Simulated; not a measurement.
# 1T-VBrI bilayer (AA) in a perpendicular field, part 2 of 3

Aim: how the 1T-VBrI bilayer (AA) screens a field along its normal, and what the field does to its bands. A positive field points along +c.

Plane-wave DFT, r2SCAN-D4, built-in PAW.

So far. Step 2 (Relaxing the slab): The lattice constant a goes from 3.908 to 3.960 Å.

## Step 3: Single point, field 0

A sawtooth potential applies the field, turning back in the middle of the vacuum. With the dipole correction the typed value is the field outside the slab. The induced dipole is small, so the SCF threshold is tight.

The cell differs from the one that the last finished run ended in (c 50.246 → 27.575 Å).

input.yaml reads:

```yaml
crystal:
  lattice:
    - [3.9599975954, 0.0, 0.0]
    - [-1.9799987977, 3.4294585166, 0.0]
    - [0.0, 0.0, 27.5746764676]
  atoms:
    - { symbol: I, position: [0.6666666667, 0.3333333333, 0.3263864224], spin: -0.03 }
    - { symbol: V, position: [0.0, 0.0, 0.3864682225], spin: 2.61 }
    - { symbol: Br, position: [0.3333333333, 0.6666666667, 0.4372050035], spin: -0.01 }
    - { symbol: I, position: [0.6666666667, 0.3333333333, 0.5626843283], spin: -0.03 }
    - { symbol: V, position: [0.0, 0.0, 0.6226854511], spin: 2.61 }
    - { symbol: Br, position: [0.3333333333, 0.6666666667, 0.6736135776], spin: -0.01 }
magnetization:
  spin_polarized: true
kpoints:
  mp_grid: { grid: [12, 12, 1] }
  band_path:
    path: [[0, 0, 0], [0.5, 0, 0], [0.33333333, 0.33333333, 0], [0, 0, 0]]
    npoints: 16
hamiltonian:
  xc: r2scan
  dispersion: d4
scf:
  occupations: { method: fermi_dirac, width: 0.05 }
  convergence: { dr2_threshold: 1.0e-10 }
efield:
  axis: 3
  dipole_correction: true
  ramp_position: 0.97
  ramp_width: 0.06
  amplitude: 0
output:
  dos: { projected: true, e_range: [-6, 5] }
  bader: true
  write_potential: true
  write_density: true
  volumetric_format: npy
  elf: true
```

Started as:

```bash
> dft run input.yaml --threads 4 --pin off --max-ram 12288MiB --backend cpu --events-out ev --progress --plain --runs-dir out
```

Numbers of over 12 decimals in the logs are rounded to 6 here.

The program printed:

```text
[...]
Crystal: 6 atoms, lattice volume = 374.482 Å³
Basis set: ecut = 500 eV, 9515 PW (Γ), exchange–correlation on 120×120×864 points (64 copies of the dense FFT grid, shifted against one another)
Bands: 48, of which v1, the nominal top of the filled ones, is band 37 counted from 1 (36 counted from 0)
Symmetry: 6 space group operations
k-points: 19 of 144 (time reversal used)
[...]
Starting moments: Σ|m| = 5.3 μB on 6 of 6 sites
[...]
SCF iter   1: F=—  HF=-26479.754082 eV  |F-HF|=—  |Δ(HF+E_count)|=         —  Δρ=2.23e-2 (↑2.23e-2 ↓6.85e-3)  dr2=1.70e0  dr2_τ=4.30e-2  dr2_m=5.42e-1  M=6.000 μB ∫|m|=6.297 μB  β_m=1.00  ethr=2.83e-3  p=-0.000 e·Å  D=-2.26e-8 V/Å  ΔV_dip=0.00 eV  dr2_dipole=7.07e-2  V_vac-E_F(+/−)=4.73/4.73 eV  ⟨swp⟩=2.9  Hψ=13003  notcnv=0
[...]
efield: sawtooth ramp at fractional position 0.9700 (set: `efield.ramp_position`, or a place that a band, a saddle search or an elastic batch's reference lends), width 0.0600; the density the first Hamiltonian is built on has a dipole p = -0.000 e·Å; the dipole correction subtracts the counter field D = -2.26e-8 V/Å, which shifts the + side's vacuum level by +0.00 eV against the − side's; the planar-averaged density in the ramp window peaks in size at 1.6e-6 e/Å³
[...]
SCF iter   2: F=—  HF=-26480.542108 eV  |F-HF|=—  |Δ(HF+E_count)|=   7.88e-1  Δρ=1.09e-2 (↑1.09e-2 ↓6.86e-3)  dr2=8.67e-1  dr2_τ=9.83e-3  dr2_m=2.19e-2  M=6.000 μB ∫|m|=6.322 μB  β_m=1.00  ethr=2.30e-3  p=-0.054 e·Å  D=-2.62e-2 V/Å  ΔV_dip=0.72 eV  dr2_dipole=5.13e-4  V_vac-E_F(+/−)=4.57/3.85 eV  ⟨swp⟩=3.0  Hψ=4199  notcnv=0  defer=75  κ⁻¹=1.0e0(r=1)
[...]
SCF iter  29: F=-26482.700348 eV  HF=-26482.700348 eV  |F-HF|=3.64e-11  |Δ(HF+E_count)|=  5.46e-11  Δρ=1.53e-8 (↑1.53e-8 ↓7.23e-9)  dr2=5.74e-12  dr2_τ=1.89e-14  dr2_m=8.03e-14  M=6.000 μB ∫|m|=6.331 μB  ethr=1.00e-12  p=-0.049 e·Å  D=-2.36e-2 V/Å  ΔV_dip=0.65 eV  dr2_dipole=1.05e-13  V_vac-E_F(+/−)=4.45/3.80 eV  ⟨swp⟩=2.6  Hψ=4188  notcnv=0
SCF 1 converged in 29 iterations: F = -26482.700348 eV  dr2 = 5.74e-12
[...]
this state was not tested for a lower state beside it, because the mixer in use, unlike msr1, does not test its closes by its own steps (another_mixer; see scf.mixing.algorithm and scf.lower_state_search)
NSCF: frozen V_eff on 49 k-points
efield: sawtooth ramp at fractional position 0.9700 (kept from the solve that this one continues, or follows in the run), width 0.0600; the density the first Hamiltonian is built on has a dipole p = -0.049 e·Å; the dipole correction subtracts the counter field D = -2.36e-2 V/Å, which shifts the + side's vacuum level by +0.65 eV against the − side's; the planar-averaged density in the ramp window peaks in size at 8.0e-7 e/Å³
SCF converged after 29 iterations
[...]
Magnetization: 6.0000 μB (40.0000 up, 34.0000 down)
Absolute magnetization: 6.3297 μB (∫|ρ↑−ρ↓|, with the PAW one-centre terms)
[...]
Per-site moments (μB) at R_I (Å): [(-0.027431, 1.164680), (2.612593, 1.105664), (-0.0093507, 1.105664), (-0.027448, 1.164142), (2.614453, 1.106802), (-0.00970573, 1.106802)]
Free energy (F): -26482.700348 eV
[...]
Internal energy: -26482.700348 eV  (E = F + TS)
E sigma→0 (E₀):  -26482.700348 eV
Fermi energy:    1.441110 eV
Dipole field:    D = -0.023573 V/Å  (p = -0.048785 e·Å, saw-weighted, corrected)
Work function:   Φ+ = 4.4534 eV   Φ− = 3.8034 eV
Levels:          The Fermi level and band energies are counted from a zero that moves with the ramp; work functions are not
[...]
--- Band table (eV; the first three rows and the last of 38) ---
  k-point 0 ↑: bands = [... 33 lower, -1.0837, -0.3471, -0.3471, -0.1020, -0.0171, -0.0171, 0.2239, 2.7310, ... 7 higher]
  k-point 1 ↑: bands = [... 33 lower, -1.2045, -0.3232, -0.2696, -0.0221, 0.0099, 0.0600, 0.3103, 2.5705, ... 7 higher]
  k-point 2 ↑: bands = [... 33 lower, -1.4614, -0.3587, -0.1348, -0.0330, 0.1047, 0.1945, 0.4363, 2.3835, ... 7 higher]
  k-point 18 ↓: bands = [... 33 lower, -2.2239, 3.6114, 3.6646, 3.7586, 3.9154, 4.0197, 4.0331, 4.0859, ... 7 higher]
--- Bader charges: 6 sites ---
  site symbol  charge [e]  shift [e]    m [muB]
     0      I     -0.5812     0.0001     0.0774
     1      V      1.2535     0.0007     2.8213
     2     Br     -0.6769     0.0006     0.1018
     3      I     -0.5763     0.0001     0.0777
     4      V      1.2538     0.0007     2.8218
     5     Br     -0.6729     0.0006     0.1001
  estimated error of the sums over rays = 2.5e-4 e
```

It took 3.2 min on 4 threads of Arm Neoverse V1, shared host; peak memory 2.1 GiB.

This step gave:

* dipole along the normal: -0.04879 e·Å
* gap along the path: 1.882 eV
* step between the vacuum levels: 0.6500 eV
* ionisation energy, upper face: 5.410 eV
* electron affinity, upper face: 3.528 eV
* ionisation energy, lower face: 4.760 eV
* gap, the smaller of path and mesh: 1.882 eV

Running mean over a fixed 2.7 Å (it still follows the layers) of the planar mean; the ramp of the sawtooth is left out. Table of electron's electrostatic potential energy less the Fermi level by z:

z (Å), electron's electrostatic potential energy less the Fermi level (eV) and a bar from the least value:
```
        4       3.80 ############################
        5       3.80 ############################
        6       3.76 ############################
        7       2.83 ##########################
        8       0.22 ###################
        9      -2.90 ##########
       10      -4.87 #####
       11      -6.64 
       12      -4.87 #####
       13      -1.27 ###############
       14       1.19 #####################
       15      -0.97 ###############
       16      -3.90 #######
       17      -5.34 ####
       18      -6.10 #
       19      -2.76 ##########
       20       1.68 #######################
       21       4.30 ##############################
       22       4.45 ##############################
       23       4.45 ##############################
       24       4.45 ##############################
```

The density of states has structure finer than the step of the table below, so its rows give means over 0.2 eV, whole bins alone (the curve runs from -6 to 2.9 eV). Peaks (eV: height): total -4.43: 14.5, -4.37: 13.4, -4.29: 14.1, -1.45: 21.3, -1.09: 24.3, 1.33: 12.7, 2.49: 14.7; up -4.43: 11.1, -1.45: 21.3, -1.34: 11.8, -1.09: 24.3, -1.01: 9.49, 1.33: 11.7, 1.77: 10.4; down -5.81: 7.61, -4.70: 7.89, -4.29: 12.3, 2.05: 7.01, 2.16: 9.73, 2.27: 6.83, 2.49: 14.7.

Density of states against energy, zero at the Fermi level of the run, which the smearing sets inside the gap; means over each step; values in states/eV a cell:

```tsv
energy (eV)	total	up	down
-5.8	7.91	2.83	5.08
-5.6	6.44	3.40	3.04
-5.4	6.14	2.18	3.95
-5.2	4.32	2.10	2.22
-5.0	5.15	2.87	2.28
-4.8	10.2	5.70	4.47
-4.6	7.88	3.03	4.85
-4.4	10.2	5.94	4.27
-4.2	7.55	2.56	4.99
-4.0	6.87	3.42	3.45
-3.8	8.32	4.71	3.60
-3.6	8.45	3.99	4.46
-3.4	6.00	2.56	3.44
-3.2	4.55	2.03	2.52
-3.0	2.77	1.11	1.66
-2.8	1.21	0.412	0.793
-2.6	0.619	0.191	0.428
-2.4	0.0290	0	0.0290
-2.2	0	0	0
-2.0	0.437	0.437	0
-1.8	4.30	4.30	0
-1.6	2.97	2.97	0
-1.4	10.4	10.4	0
-1.2	4.14	4.14	0
-1.0	5.71	5.71	0
-0.8	0	0	0
-0.6	0	0	0
-0.4	0	0	0
-0.2	0	0	0
0.0	0	0	0
0.2	0	0	0
0.4	0	0	0
0.6	0	0	0
0.8	0	0	0
1.0	3.62	3.62	0
1.2	4.69	4.41	0.283
1.4	7.32	6.33	0.993
1.6	5.54	3.43	2.11
1.8	6.25	3.10	3.15
2.0	4.03	0	4.03
2.2	6.88	0	6.88
2.4	7.88	0.00285	7.88
2.6	7.65	0.0763	7.58
2.8	8.16	0.103	8.05
```

Projected DOS per atom over height of the atomic layer and energy from the Fermi level. Layers: I V Br I V Br from below.

Values in states/eV, 22 rows by 6 columns, each cell a mean:
```
0.15 3.20 0.14 0.23 3.82 0.21
0.24 3.97 0.21 0.11 2.22 0.08
0.06 1.63 0.04 0.15 2.09 0.11
0.18 2.19 0.14 0.40 2.97 0.31
0.38 2.75 0.29 0.02 0.20 0.02
0.00 0.00 0.00 0.00 0.00 0.00
0.00 0.00 0.00 0.00 0.00 0.00
0.00 0.00 0.00 0.00 0.00 0.00
0.00 0.00 0.00 0.00 0.00 0.00
0.00 0.02 0.01 0.20 3.84 0.16
0.22 4.09 0.17 0.12 2.50 0.10
0.11 2.63 0.10 0.02 0.40 0.02
0.00 0.00 0.00 0.00 0.00 0.00
0.00 0.00 0.00 0.35 0.04 0.06
0.58 0.07 0.16 1.24 0.14 0.38
1.26 0.17 0.41 2.90 0.37 0.82
3.19 0.42 1.01 2.53 0.41 0.67
2.28 0.37 0.60 1.45 0.46 2.49
1.46 0.51 2.81 0.89 0.47 3.03
0.94 0.42 2.66 0.45 0.21 1.49
0.47 0.17 1.09 1.52 0.33 2.15
1.66 0.35 2.36 1.05 0.42 1.51
```
Columns: height of the atomic layer (Å) from 9 to 18.6 (not evenly spaced); rows upwards: energy from the Fermi level (eV) from -5.96 to 2.86.

Projected DOS per atom, spin up over height of the atomic layer and energy from the Fermi level. Layers: I V Br I V Br from below.

Ten even steps from '0' (0.00 states/eV) to '9' (4.09 states/eV), each cell a mean:
```
000000
000000
000020
020060
060000
000000
000000
000000
000000
000090
090060
060000
000000
000000
000100
100200
301300
200101
102104
103001
001102
102101
```
Columns: height of the atomic layer (Å) from 9 to 18.6 (not evenly spaced); rows upwards: energy from the Fermi level (eV) from -5.96 to 2.86.

Projected DOS per atom, spin down over height of the atomic layer and energy from the Fermi level. Layers: I V Br I V Br from below.

Values in states/eV, 22 rows by 6 columns, each cell a mean:
```
0.14 3.17 0.13 0.22 3.82 0.21
0.24 3.97 0.21 0.11 2.22 0.08
0.06 1.60 0.04 0.02 1.21 0.02
0.02 1.06 0.02 0.00 0.23 0.00
0.00 0.09 0.00 0.00 0.00 0.00
0.00 0.00 0.00 0.00 0.00 0.00
0.00 0.00 0.00 0.00 0.00 0.00
0.00 0.00 0.00 0.00 0.00 0.00
0.00 0.00 0.00 0.00 0.00 0.00
0.00 0.00 0.00 0.00 0.00 0.00
0.00 0.00 0.00 0.00 0.00 0.00
0.00 0.00 0.00 0.00 0.00 0.00
0.00 0.00 0.00 0.00 0.00 0.00
0.00 0.00 0.00 0.25 0.02 0.04
0.39 0.03 0.09 0.74 0.05 0.21
0.74 0.07 0.23 1.68 0.16 0.43
1.78 0.18 0.53 1.12 0.14 0.32
1.08 0.13 0.31 0.88 0.23 1.77
0.78 0.23 1.85 0.24 0.11 1.22
0.30 0.10 1.04 0.26 0.08 0.76
0.28 0.07 0.53 0.92 0.17 1.22
0.97 0.19 1.39 0.48 0.19 0.71
```
Columns: height of the atomic layer (Å) from 9 to 18.6 (not evenly spaced); rows upwards: energy from the Fermi level (eV) from -5.96 to 2.86.

Deep bands are left out, so band numbers here count from the lowest band kept and differ from the log's. The electronic bands at the labelled points (eV, zero at the Fermi level of the run, which the smearing sets inside the gap; # counts the bands kept):

```tsv
point	up #17	up #18	up #19	up #20	down #13	down #14	down #15	down #16
Γ	-1.46	-1.22	1.29	1.29	1.75	1.75	2.08	2.08
halfway	-1.15	-0.96	0.96	1.24	1.50	1.83	2.13	2.34
M	-1.08	-1.05	1.30	1.47	1.20	1.53	2.28	2.56
halfway	-1.11	-1.03	1.05	1.37	1.69	2.01	2.14	2.46
K	-1.12	-0.98	0.99	1.35	2.17	2.22	2.32	2.47
halfway	-1.14	-0.97	0.99	1.14	1.90	2.05	2.09	2.23
Γ	-1.46	-1.22	1.29	1.29	1.75	1.75	2.08	2.08
```

Spin density in the ca plane at fractional y = 0.000, with atoms of V within 0.2 Å of it.

Ten even steps from '0' (0.0 e/Å³) to '9' (3.0 e/Å³), each cell a mean:
```
00000000000000000000001364100000000000001374
00000000000000000000000021000000000000000121
00000000000000000000000000000000000000000000
00000000000000000000000000000000000000000000
00000000000000000000000000000000000000000000
00000000000000000000000000000000000000000000
00000000000000000000000000000000000000000000
00000000000000000000000000000000000000000000
00000000000000000000000132000000000000000242
00000000000000000000001597200000000000002596
```
Columns run along c (16.0 Å, from fractional 0.07 to 0.65 of the cell), rows up along a (4.0 Å). Atoms in or near the plane, at fractional coordinates: V at (0.39, 0.00), V at (0.62, 0.00).

Valence density in the ca plane at fractional y = 0.000, with atoms of V within 0.2 Å of it. It is the smooth field of the valence electrons, not physical close to the nuclei.

Ten steps, logarithmic in the rise over the least value, from '0' (0 e/Å³) to '9' (15 e/Å³), each cell a mean:
```
00000000000000000000114798520000000000115898
00000000000000000001112465311000000001112465
00000000000000000011111122111100000011111121
00000000000000000112221111122110000112221111
00000000000000000122221111122210000122221111
00000000000000000122221111122210000122221111
00000000000000000112221111111110000112221111
00000000000000000011111233211000000011111233
00000000000000000000113687410000000000113687
00000000000000000000015899620000000000125899
```
Columns run along c (16.0 Å, from fractional 0.07 to 0.65 of the cell), rows up along a (4.0 Å). Atoms in or near the plane, at fractional coordinates: V at (0.39, 0.00), V at (0.62, 0.00).

ELF of down spins in the ca plane at fractional y = 0.000, with atoms of V within 0.2 Å of it. It is the smooth field of the valence electrons, not physical close to the nuclei.

Values, 6 rows by 16 columns, each cell a mean:
```
0.00 0.00 0.00 0.00 0.00 0.01 0.07 0.12 0.54 0.50 0.07 0.02 0.02 0.13 0.20 0.74
0.00 0.00 0.00 0.00 0.01 0.13 0.49 0.63 0.20 0.21 0.54 0.16 0.19 0.60 0.46 0.12
0.00 0.00 0.00 0.00 0.02 0.34 0.73 0.73 0.39 0.46 0.77 0.32 0.34 0.74 0.68 0.20
0.00 0.00 0.00 0.00 0.02 0.29 0.70 0.74 0.36 0.42 0.75 0.29 0.32 0.73 0.67 0.16
0.00 0.00 0.00 0.00 0.00 0.07 0.34 0.48 0.23 0.22 0.38 0.10 0.12 0.46 0.32 0.27
0.00 0.00 0.00 0.00 0.00 0.01 0.03 0.05 0.62 0.58 0.03 0.01 0.01 0.06 0.23 0.78
```
Columns run along c (16.0 Å, from fractional 0.07 to 0.65 of the cell), rows up along a (4.0 Å). Atoms in or near the plane, at fractional coordinates: V at (0.39, 0.00), V at (0.62, 0.00).

The gap is 1.88 eV, with the valence edge 5.41 eV and the conduction edge 3.53 eV under the upper vacuum level. Spin-orbit coupling, left out in this run, matters for the bands of elements this heavy.

## Step 4: Single point, field 0.03 V/Å

Changes to input.yaml since step 3:

```diff
@@ -30,6 +30,4 @@
   ramp_width: 0.06
-  amplitude: 0
+  amplitude: 0.03
 output:
-  dos: { projected: true, e_range: [-6, 5] }
-  bader: true
   write_potential: true
@@ -37,2 +35 @@
   volumetric_format: npy
-  elf: true
```

The program printed:

```text
[...]
Crystal: 6 atoms, lattice volume = 374.482 Å³
Basis set: ecut = 500 eV, 9515 PW (Γ), exchange–correlation on 120×120×864 points (64 copies of the dense FFT grid, shifted against one another)
Bands: 48, of which v1, the nominal top of the filled ones, is band 37 counted from 1 (36 counted from 0)
Symmetry: 6 space group operations
[...]
k-point 1 ↑: bands = [... 33 lower, -1.1837, -0.3532, -0.2997, -0.0484, 0.0316, 0.0839, 0.3340, 2.5406, ... 7 higher]
  k-point 2 ↑: bands = [... 33 lower, -1.4411, -0.3884, -0.1649, -0.0113, 0.0784, 0.2184, 0.4597, 2.3541, ... 7 higher]
  k-point 18 ↓: bands = [... 33 lower, -2.2089, 3.5813, 3.6361, 3.7288, 3.9176, 4.0367, 4.0436, 4.0761, ... 7 higher]
[key lines of the parts left out:]
SCF converged after 29 iterations
Magnetization: 6.0000 μB (40.0000 up, 34.0000 down)
Free energy (F): -26482.699204 eV
Fermi energy:    1.438377 eV
Dipole field:    D = -0.013275 V/Å  (p = -0.027474 e·Å, saw-weighted, corrected)
```

The job ended after 3 min (4 threads; peak memory 2.1 GiB).

The dipole is -0.0275 e·Å, 0.0213 e·Å from its value without field, and the gap 1.829 eV.

## Step 5: Atoms held, field -0.03 V/Å

Changes to input.yaml since step 4:

```diff
@@ -30,3 +30,3 @@
   ramp_width: 0.06
-  amplitude: 0.03
+  amplitude: -0.03
 output:
```

The program printed:

```text
[...]
Crystal: 6 atoms, lattice volume = 374.482 Å³
Basis set: ecut = 500 eV, 9515 PW (Γ), exchange–correlation on 120×120×864 points (64 copies of the dense FFT grid, shifted against one another)
Bands: 48, of which v1, the nominal top of the filled ones, is band 37 counted from 1 (36 counted from 0)
Symmetry: 6 space group operations
[...]
k-point 1 ↑: bands = [... 33 lower, -1.2253, -0.2933, -0.2395, -0.0211, 0.0134, 0.0360, 0.2866, 2.6003, ... 7 higher]
  k-point 2 ↑: bands = [... 33 lower, -1.4817, -0.3290, -0.1047, -0.0561, 0.1320, 0.1706, 0.4132, 2.4128, ... 7 higher]
  k-point 18 ↓: bands = [... 33 lower, -2.2381, 3.6409, 3.6929, 3.7882, 3.9071, 3.9958, 4.0243, 4.1017, ... 7 higher]
[key lines of the parts left out:]
SCF converged after 29 iterations
Magnetization: 6.0000 μB (40.0000 up, 34.0000 down)
Free energy (F): -26482.702132 eV
Fermi energy:    1.443692 eV
Dipole field:    D = -0.033869 V/Å  (p = -0.070092 e·Å, saw-weighted, corrected)
```

Elapsed: 3 min, on 4 threads; peak memory 2.1 GiB.

The dipole is -0.0701 e·Å, -0.0213 e·Å from its value without field, and the gap 1.933 eV.

## Step 6: Single point, field 0.15 V/Å

Changes to input.yaml since step 5:

```diff
@@ -28,5 +28,5 @@
   dipole_correction: true
-  ramp_position: 0.97
-  ramp_width: 0.06
-  amplitude: -0.03
+  ramp_position: 0.9601
+  ramp_width: 0.0729
+  amplitude: 0.15
 output:
```

The program printed:

```text
[...]
Crystal: 6 atoms, lattice volume = 374.482 Å³
Basis set: ecut = 500 eV, 9515 PW (Γ), exchange–correlation on 120×120×864 points (64 copies of the dense FFT grid, shifted against one another)
Bands: 48, of which v1, the nominal top of the filled ones, is band 37 counted from 1 (36 counted from 0)
Symmetry: 6 space group operations
[...]
k-point 1 ↑: bands = [... 33 lower, -1.0894, -0.4616, -0.4088, -0.1517, 0.1376, 0.1903, 0.4410, 2.4322, ... 7 higher]
  k-point 2 ↑: bands = [... 33 lower, -1.3487, -0.4957, -0.2740, -0.0361, 0.1062, 0.3248, 0.5655, 2.2468, ... 7 higher]
  k-point 18 ↓: bands = [... 33 lower, -2.1334, 3.4700, 3.5323, 3.6192, 3.8691, 4.0019, 4.1165, 4.1512, ... 7 higher]
[key lines of the parts left out:]
SCF converged after 29 iterations
Magnetization: 6.0000 μB (40.0000 up, 34.0000 down)
Free energy (F): -26482.701025 eV
Fermi energy:    1.437962 eV
Dipole field:    D = 0.027949 V/Å  (p = 0.057842 e·Å, saw-weighted, corrected)
```

The job ended after 2.8 min (4 threads; peak memory 2.1 GiB; 11 min of CPU time).

The dipole is 0.0578 e·Å, 0.107 e·Å from its value without field, and the gap 1.617 eV.

## Step 7: Atoms held, field 0.25 V/Å

Changes to input.yaml since step 6:

```diff
@@ -30,3 +30,3 @@
   ramp_width: 0.0729
-  amplitude: 0.15
+  amplitude: 0.25
 output:
```

The program printed:

```text
[...]
Crystal: 6 atoms, lattice volume = 374.482 Å³
Basis set: ecut = 500 eV, 9515 PW (Γ), exchange–correlation on 120×120×864 points (64 copies of the dense FFT grid, shifted against one another)
Bands: 48, of which v1, the nominal top of the filled ones, is band 37 counted from 1 (36 counted from 0)
Symmetry: 6 space group operations
[...]
k-point 1 ↑: bands = [... 33 lower, -1.0151, -0.5553, -0.5031, -0.2420, 0.2219, 0.2743, 0.5262, 2.3381, ... 7 higher]
  k-point 2 ↑: bands = [... 33 lower, -1.2760, -0.5886, -0.3684, -0.1250, 0.1890, 0.4088, 0.6500, 2.1531, ... 7 higher]
  k-point 18 ↓: bands = [... 33 lower, -2.0720, 3.3723, 3.4414, 3.5236, 3.7879, 3.9296, 4.1825, 4.2366, ... 7 higher]
[key lines of the parts left out:]
SCF converged after 30 iterations
Magnetization: 6.0000 μB (40.0000 up, 34.0000 down)
Free energy (F): -26482.710369 eV
Fermi energy:    1.433152 eV
Dipole field:    D = 0.062361 V/Å  (p = 0.129058 e·Å, saw-weighted, corrected)
```

Elapsed: 2.9 min, on 4 threads; peak memory 2.1 GiB.

The dipole is 0.129 e·Å, 0.178 e·Å from its value without field, and the gap 1.439 eV.

[end of part 2 of 3]

[Logs are printed without paths, hosts, clocks, repeated set-up lines and the standing remarks that a program may print on its own settings, such as how far it seeks lower states.]

[Hosts, paths, dates, database ids (printed as entryN), source tags and the programs' standing remarks are cut or masked in the printed files.]

[Maps of the electrostatic potential energy from the program leave out the sawtooth potential of an applied field or a dipole correction, so their vacuum need not be flat; planar profiles and work functions include it.]

[The density of states shown here was stored with 400 of the rows of the run's finer table, so its peaks can read low, often by over a quarter, or be missed, and its means over a window can be off by a tenth or more.]
